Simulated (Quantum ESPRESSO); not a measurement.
# In3GaP4 (ordered alloy, x = 0.25, cubic ordering, run in its primitive cell, cell built by hand): band edges, effective masses and transport, part 2 of 7

Aim: where do the bands of In3GaP4 (ordered alloy, x = 0.25, cubic ordering, run in its primitive cell, cell built by hand) have their extrema, how heavy are electrons and holes, and what Seebeck coefficient follows?

Quantum ESPRESSO 7.5; DFT PBEsol, scalar-relativistic, plane waves, GBRV ultrasoft pseudopotentials.

So far, gap on the ground-state mesh (eV): step 2 (a first look on a coarse mesh) 0.708.

The structure was built from a prototype and need not be the compound's stable phase.

### 3. Relaxation

Band edges move by tens of meV for each per cent of volume, so cell and ions are relaxed before anything is read from the bands.

relax.in reads:

```
&control
   calculation = 'vc-relax'
   prefix = 'x'
   outdir = './tmp'
   pseudo_dir = './pseudo'
   tprnfor = .true.
   tstress = .true.
   forc_conv_thr = 2.0d-05
   etot_conv_thr = 1.0d-07
   nstep = 40
/
&system
   ibrav = 0
   nat = 8
   ntyp = 3
   ecutwfc = 45.0
   ecutrho = 270.0
   occupations = 'fixed'
   nbnd = 41
/
&electrons
   conv_thr = 1.0d-11
   mixing_beta = 0.7
   electron_maxstep = 100
/
&ions
/
&cell
   press_conv_thr = 0.1
/
ATOMIC_SPECIES
 Ga     69.7230  Ga.upf
 In    114.8180  In.upf
 P      30.9738  P.upf
CELL_PARAMETERS angstrom
     5.764500000    0.000000000    0.000000000
     0.000000000    5.764500000    0.000000000
     0.000000000    0.000000000    5.764500000
ATOMIC_POSITIONS crystal
 Ga     0.000000000   0.000000000   0.000000000
 In     0.000000000   0.500000000   0.500000000
 In     0.500000000   0.000000000   0.500000000
 In     0.500000000   0.500000000   0.000000000
 P      0.250000000   0.250000000   0.250000000
 P      0.250000000   0.750000000   0.750000000
 P      0.750000000   0.250000000   0.750000000
 P      0.750000000   0.750000000   0.250000000
K_POINTS automatic
 4 4 4 0 0 0
```

Launch:

```bash
$ OMP_NUM_THREADS=1 mpirun -n 4 pw.x -nk 4 -in relax.in > relax.out
```

The log of the run:

```text
[banner, memory and clock lines left out]
Program PWSCF v.7.5

     Message from routine setup:
     using ibrav=0 with symmetry is DISCOURAGED, use correct ibrav instead

     G-vector sticks info

     bravais-lattice index     =            0
     lattice parameter (alat)  =      10.8933  a.u.
     unit-cell volume          =    1292.6517 (a.u.)^3
     number of atoms/cell      =            8
     number of atomic types    =            3
     number of electrons       =        78.00
     number of Kohn-Sham states=           41
     kinetic-energy cutoff     =      45.0000  Ry
     charge density cutoff     =     270.0000  Ry
     scf convergence threshold =      1.0E-11
     mixing beta               =       0.7000
     number of iterations used =            8  plain     mixing
     energy convergence thresh.=      1.0E-07
     force convergence thresh. =      2.0E-05
     press convergence thresh. =      1.0E-01
     Exchange-correlation= SLA  PW   PSX  PSC
                           (   1   4  10   8   0   0   0)
     nstep                     =           40

     celldm(1)=  10.893326  celldm(2)=   0.000000  celldm(3)=   0.000000
     celldm(4)=   0.000000  celldm(5)=   0.000000  celldm(6)=   0.000000

     crystal axes: (cart. coord. in units of alat)
               a(1) = (   1.000000   0.000000   0.000000 )
               a(2) = (   0.000000   1.000000   0.000000 )
               a(3) = (   0.000000   0.000000   1.000000 )

     reciprocal axes: (cart. coord. in units 2 pi/alat)
               b(1) = (  1.000000  0.000000  0.000000 )
               b(2) = (  0.000000  1.000000  0.000000 )
               b(3) = (  0.000000  0.000000  1.000000 )

     PseudoPot. # 1 for Ga read from file:
     ./pseudo/Ga.upf
     Pseudo is Ultrasoft + core correction, Zval = 19.0
     Using radial grid of  871 points,  6 beta functions with:
                l(1) =   0
                l(2) =   0
                l(3) =   1
                l(4) =   1
                l(5) =   2
                l(6) =   2
     Q(r) pseudized with  8 coefficients,  rinner =    1.250   1.250   1.250
                                                       1.250   1.250

     PseudoPot. # 2 for In read from file:
     ./pseudo/In.upf
     Pseudo is Ultrasoft + core correction, Zval = 13.0
     Using radial grid of  889 points,  6 beta functions with:
                l(1) =   0
                l(2) =   0
                l(3) =   1
                l(4) =   1
                l(5) =   2
                l(6) =   2
     Q(r) pseudized with  6 coefficients,  rinner =    1.400   1.400   1.400
                                                       1.400   1.400

     PseudoPot. # 3 for P  read from file:
     ./pseudo/P.upf
     Pseudo is Ultrasoft + core correction, Zval =  5.0
     Using radial grid of  903 points,  6 beta functions with:
                l(1) =   0
                l(2) =   0
                l(3) =   1
                l(4) =   1
[...]
Q(r) pseudized with  8 coefficients,  rinner =    1.300   1.300   1.300
                                                       1.300   1.300

     atomic species   valence    mass     pseudopotential
     Ga               19.00    69.72300     Ga( 1.00)
     In               13.00   114.81800     In( 1.00)
     P                 5.00    30.97380     P ( 1.00)

     24 Sym. Ops. (no inversion) found

   Cartesian axes

     site n.     atom                  positions (alat units)
         1        Ga     tau(   1) = (   0.0000000   0.0000000   0.0000000  )
         2        In     tau(   2) = (   0.0000000   0.5000000   0.5000000  )
         3        In     tau(   3) = (   0.5000000   0.0000000   0.5000000  )
         4        In     tau(   4) = (   0.5000000   0.5000000   0.0000000  )
         5        P      tau(   5) = (   0.2500000   0.2500000   0.2500000  )
         6        P      tau(   6) = (   0.2500000   0.7500000   0.7500000  )
         7        P      tau(   7) = (   0.7500000   0.2500000   0.7500000  )
         8        P      tau(   8) = (   0.7500000   0.7500000   0.2500000  )

     number of k points=    10
                       cart. coord. in units 2pi/alat
        k(    1) = (   0.0000000   0.0000000   0.0000000), wk =   0.0312500
        k(    2) = (   0.0000000   0.0000000   0.2500000), wk =   0.1875000
        k(    3) = (   0.0000000   0.0000000  -0.5000000), wk =   0.0937500
        k(    4) = (   0.0000000   0.2500000   0.2500000), wk =   0.3750000
        k(    5) = (   0.0000000   0.2500000  -0.5000000), wk =   0.3750000
        k(    6) = (   0.0000000  -0.5000000  -0.5000000), wk =   0.0937500
        k(    7) = (   0.2500000   0.2500000   0.2500000), wk =   0.2500000
        k(    8) = (   0.2500000   0.2500000  -0.5000000), wk =   0.3750000
        k(    9) = (   0.2500000  -0.5000000  -0.5000000), wk =   0.1875000
        k(   10) = (  -0.5000000  -0.5000000  -0.5000000), wk =   0.0312500

     Dense  grid:    97137 G-vectors     FFT dimensions: (  60,  60,  60)

     Smooth grid:    52635 G-vectors     FFT dimensions: (  48,  48,  48)

     Initial potential from superposition of free atoms

     starting charge      72.4994, renormalised to      78.0000
     Starting wfcs are   55 randomized atomic wfcs

     per-process dynamical memory:    87.6 Mb

     Self-consistent Calculation

     iteration #  1     ecut=    45.00 Ry     beta= 0.70
     Davidson diagonalization with overlap
     ethr =  1.00E-02,  avg # of iterations =  4.0

     total energy              =    -770.66595906 Ry
     estimated scf accuracy    <     135.26495985 Ry

     iteration #  2     ecut=    45.00 Ry     beta= 0.70
     Davidson diagonalization with overlap
     ethr =  1.00E-02,  avg # of iterations = 11.3

     total energy              =    -787.23960489 Ry
     estimated scf accuracy    <     761.80585586 Ry

     iteration #  3     ecut=    45.00 Ry     beta= 0.70
     Davidson diagonalization with overlap
     ethr =  1.00E-02,  avg # of iterations =  9.4

     total energy              =    -871.55148645 Ry
     estimated scf accuracy    <      77.38367407 Ry

     iteration #  4     ecut=    45.00 Ry     beta= 0.70
     Davidson diagonalization with overlap
     ethr =  1.00E-02,  avg # of iterations =  4.2

     total energy              =    -877.96982418 Ry
     estimated scf accuracy    <       7.06773352 Ry

     iteration #  5     ecut=    45.00 Ry     beta= 0.70
     Davidson diagonalization with overlap
     ethr =  9.06E-03,  avg # of iterations =  1.0

     total energy              =    -877.50864804 Ry
     estimated scf accuracy    <       3.92748476 Ry

[...]
Pseudo is Ultrasoft + core correction, Zval =  5.0
     Using radial grid of  903 points,  6 beta functions with:
                l(1) =   0
                l(2) =   0
                l(3) =   1
                l(4) =   1
                l(5) =   2
                l(6) =   2
     Q(r) pseudized with  8 coefficients,  rinner =    1.300   1.300   1.300
                                                       1.300   1.300

     atomic species   valence    mass     pseudopotential
     Ga               19.00    69.72300     Ga( 1.00)
     In               13.00   114.81800     In( 1.00)
     P                 5.00    30.97380     P ( 1.00)

     24 Sym. Ops. (no inversion) found

   Cartesian axes

     site n.     atom                  positions (alat units)
         1        Ga     tau(   1) = (   0.0000000   0.0000000   0.0000000  )
         2        In     tau(   2) = (   0.0000000   0.4989282   0.4989282  )
         3        In     tau(   3) = (   0.4989282   0.0000000   0.4989282  )
         4        In     tau(   4) = (   0.4989282   0.4989282   0.0000000  )
         5        P      tau(   5) = (   0.2385410   0.2385410   0.2385410  )
         6        P      tau(   6) = (   0.2385410   0.7593154   0.7593154  )
         7        P      tau(   7) = (   0.7593154   0.2385410   0.7593154  )
         8        P      tau(   8) = (   0.7593154   0.7593154   0.2385410  )

     number of k points=    10
                       cart. coord. in units 2pi/alat
        k(    1) = (   0.0000000   0.0000000   0.0000000), wk =   0.0312500
        k(    2) = (   0.0000000   0.0000000   0.2505371), wk =   0.1875000
        k(    3) = (   0.0000000   0.0000000  -0.5010741), wk =   0.0937500
        k(    4) = (   0.0000000   0.2505371   0.2505371), wk =   0.3750000
        k(    5) = (   0.0000000   0.2505371  -0.5010741), wk =   0.3750000
        k(    6) = (   0.0000000  -0.5010741  -0.5010741), wk =   0.0937500
        k(    7) = (   0.2505371   0.2505371   0.2505371), wk =   0.2500000
        k(    8) = (   0.2505371   0.2505371  -0.5010741), wk =   0.3750000
        k(    9) = (   0.2505371  -0.5010741  -0.5010741), wk =   0.1875000
        k(   10) = (  -0.5010741  -0.5010741  -0.5010741), wk =   0.0312500

     Dense  grid:    96177 G-vectors     FFT dimensions: (  60,  60,  60)

     Smooth grid:    52299 G-vectors     FFT dimensions: (  48,  48,  48)

     Initial potential from superposition of free atoms

     starting charge      72.4994, renormalised to      78.0000
     Starting wfcs are   55 randomized atomic wfcs

     per-process dynamical memory:    96.1 Mb

     Self-consistent Calculation

[...]
c_bands:  1 eigenvalues not converged
     c_bands:  1 eigenvalues not converged
[...]
total energy              =    -876.60981320 Ry
[...]
iteration # 13     ecut=    45.00 Ry     beta= 0.70
     Davidson diagonalization with overlap
     ethr =  2.45E-08,  avg # of iterations =  2.6

     total energy              =    -876.60981762 Ry
     estimated scf accuracy    <       0.00000070 Ry

     iteration # 14     ecut=    45.00 Ry     beta= 0.70
     Davidson diagonalization with overlap
     ethr =  8.99E-10,  avg # of iterations =  7.2

     total energy              =    -876.60981855 Ry
     estimated scf accuracy    <       0.00000004 Ry

     iteration # 15     ecut=    45.00 Ry     beta= 0.70
     Davidson diagonalization with overlap
     ethr =  5.71E-11,  avg # of iterations =  5.6

     total energy              =    -876.60981858 Ry
     estimated scf accuracy    <       0.00000002 Ry

     iteration # 16     ecut=    45.00 Ry     beta= 0.70
     Davidson diagonalization with overlap
     ethr =  2.04E-11,  avg # of iterations =  2.3

     total energy              =    -876.60981858 Ry
     estimated scf accuracy    <          1.5E-09 Ry

     iteration # 17     ecut=    45.00 Ry     beta= 0.70
     Davidson diagonalization with overlap
     ethr =  1.93E-12,  avg # of iterations =  4.7

     total energy              =    -876.60981858 Ry
     estimated scf accuracy    <          3.8E-10 Ry

     iteration # 18     ecut=    45.00 Ry     beta= 0.70
     Davidson diagonalization with overlap
     ethr =  4.87E-13,  avg # of iterations =  2.4

     total energy              =    -876.60981858 Ry
     estimated scf accuracy    <          2.4E-11 Ry

     iteration # 19     ecut=    45.00 Ry     beta= 0.70
     Davidson diagonalization with overlap
     ethr =  1.00E-13,  avg # of iterations =  4.4

     total energy              =    -876.60981858 Ry
     estimated scf accuracy    <          3.9E-13 Ry

     iteration # 20     ecut=    45.00 Ry     beta= 0.70
     Davidson diagonalization with overlap
     ethr =  1.00E-13,  avg # of iterations =  1.0

     End of self-consistent calculation

          k = 0.0000 0.0000 0.0000 (  6619 PWs)   bands (ev):

[...]
k = 0.0000 0.0000 0.2505 (  6559 PWs)   bands (ev):

[...]
k = 0.0000 0.0000-0.5011 (  6528 PWs)   bands (ev):

[...]
9.4073

          k = 0.0000 0.2505 0.2505 (  6568 PWs)   bands (ev):

[...]
9.5838

          k = 0.0000 0.2505-0.5011 (  6558 PWs)   bands (ev):

[...]
10.3074

          k = 0.0000-0.5011-0.5011 (  6536 PWs)   bands (ev):

[...]
9.7914

          k = 0.2505 0.2505 0.2505 (  6535 PWs)   bands (ev):

[...]
9.5394

          k = 0.2505 0.2505-0.5011 (  6546 PWs)   bands (ev):

[...]
9.6884

          k = 0.2505-0.5011-0.5011 (  6536 PWs)   bands (ev):

[...]
-6.9806  -6.8992  -6.8989  -6.8989  -6.8630  -6.8610  -6.8610  -3.1067
    -2.8831  -2.8831  -2.8163   1.2415   1.6023   1.6023   1.6310   4.8457
     5.0437   5.0437   5.3576   5.9328   5.9328   6.0975   6.3657   9.0893
     9.4318

          k =-0.5011-0.5011-0.5011 (  6488 PWs)   bands (ev):

   -86.8105 -86.8105 -86.8105  -7.4477  -7.4477  -7.4477  -7.3479  -7.3479
    -7.1958  -7.1041  -7.1041  -7.1041  -7.0005  -7.0005  -7.0005  -6.9798
    -6.9798  -6.8967  -6.8967  -6.8967  -6.8549  -6.8549  -6.8549  -2.9592
    -2.8094  -2.8094  -2.8094   0.8995   1.1637   1.1637   1.1637   5.8307
     5.8307   5.8307   6.2102   6.2102   6.2102   6.3299   6.3299   8.1548
     8.6598

     highest occupied, lowest unoccupied level (ev):     7.1119    7.9061

!    total energy              =    -876.60981858 Ry
     estimated scf accuracy    <          6.9E-14 Ry

     The total energy is the sum of the following terms:
     one-electron contribution =    -588.61457238 Ry
     hartree contribution      =     338.98071535 Ry
     xc contribution           =    -183.77263177 Ry
     ewald contribution        =    -443.20332978 Ry

     convergence has been achieved in  20 iterations

     Forces acting on atoms (cartesian axes, Ry/au):

     atom    1 type  1   force =     0.00000000    0.00000000    0.00000000
     atom    2 type  2   force =     0.00000000    0.00000000    0.00000000
     atom    3 type  2   force =     0.00000000    0.00000000    0.00000000
     atom    4 type  2   force =     0.00000000    0.00000000    0.00000000
     atom    5 type  3   force =    -0.00000351   -0.00000351   -0.00000351
     atom    6 type  3   force =    -0.00000351    0.00000351    0.00000351
     atom    7 type  3   force =     0.00000351   -0.00000351    0.00000351
     atom    8 type  3   force =     0.00000351    0.00000351   -0.00000351

     Total force =     0.000012     Total SCF correction =     0.000000

     Computing stress (Cartesian axis) and pressure

          total   stress  (Ry/bohr**3)                   (kbar)     P=       -0.14
  -0.00000098   0.00000000   0.00000000           -0.14        0.00        0.00
   0.00000000  -0.00000098   0.00000000            0.00       -0.14        0.00
   0.00000000   0.00000000  -0.00000098            0.00        0.00       -0.14

     XML data file, charge density, pseudopotentials, collected wavefunctions
```

Run time: 5 min. Hardware: 4 MPI ranks of Arm Neoverse V2, shared host; peak memory 0.22 GiB; 20 min of CPU time.

Step by step:

| step | energy less that of the first step (eV) | largest force (eV/Å) | volume (Å³) |
| --- | --- | --- | --- |
| 1 | 0.0000 | 1.1393 | 191.55 |
| 2 | -0.0966 | 0.9159 | 191.78 |
| 3 | -0.1782 | 0.6604 | 191.69 |
| 4 | -0.2497 | 0.2463 | 191.19 |
| 5 | -0.2609 | 0.0275 | 190.62 |
| 6 | -0.2611 | 0.0026 | 190.54 |
| 7 | -0.2611 | 0.0024 | 190.42 |
| 8 | -0.2611 | 0.0011 | 190.33 |
| 9 | -0.2611 | 0.0002 | 190.32 |
| 10 | -0.2575 | 0.0002 | 190.32 |

| conventional cell, symmetrised | before | after | change |
| --- | --- | --- | --- |
| a (Å) | 5.765 | 5.752 | -0.2 % |
| b (Å) | 5.765 | 5.752 | -0.2 % |
| c (Å) | 5.765 | 5.752 | -0.2 % |
| volume (Å³/atom) | 23.94 | 23.79 | -0.6 % |

The atoms that moved most (Å, as changes of fractional coordinates times the final cell):

| atom | dx | dy | dz | length |
| --- | --- | --- | --- | --- |
| P5 | -0.063 | -0.063 | -0.063 | 0.109 |
| P8 | 0.063 | 0.063 | -0.063 | 0.109 |
| P6 | -0.063 | 0.063 | 0.063 | 0.109 |
| P7 | 0.063 | -0.063 | 0.063 | 0.109 |

This step gave:

| Quantity | Value |
| --- | --- |
| free energy | -11926.8842 eV |
| energy per atom | -1490.8605 eV |
| volume per atom | 23.79 Å³ |
| pressure | -0.01400 GPa |
| gap on the ground-state mesh | 0.7942 eV |

The relaxation ends with a largest force of 1.6e-4 eV/Å.

(Part 2 of 7 ends here.)

[Launcher and loader lines and one remark on files are left out of these logs.]

[Logs are printed without paths, hosts, clocks, repeated set-up lines and the standing remarks that a program may print on its own settings, such as how far it seeks lower states.]

[Hosts, paths, dates, database ids (printed as entryN), source tags and the programs' standing remarks are cut or masked in the printed files.]
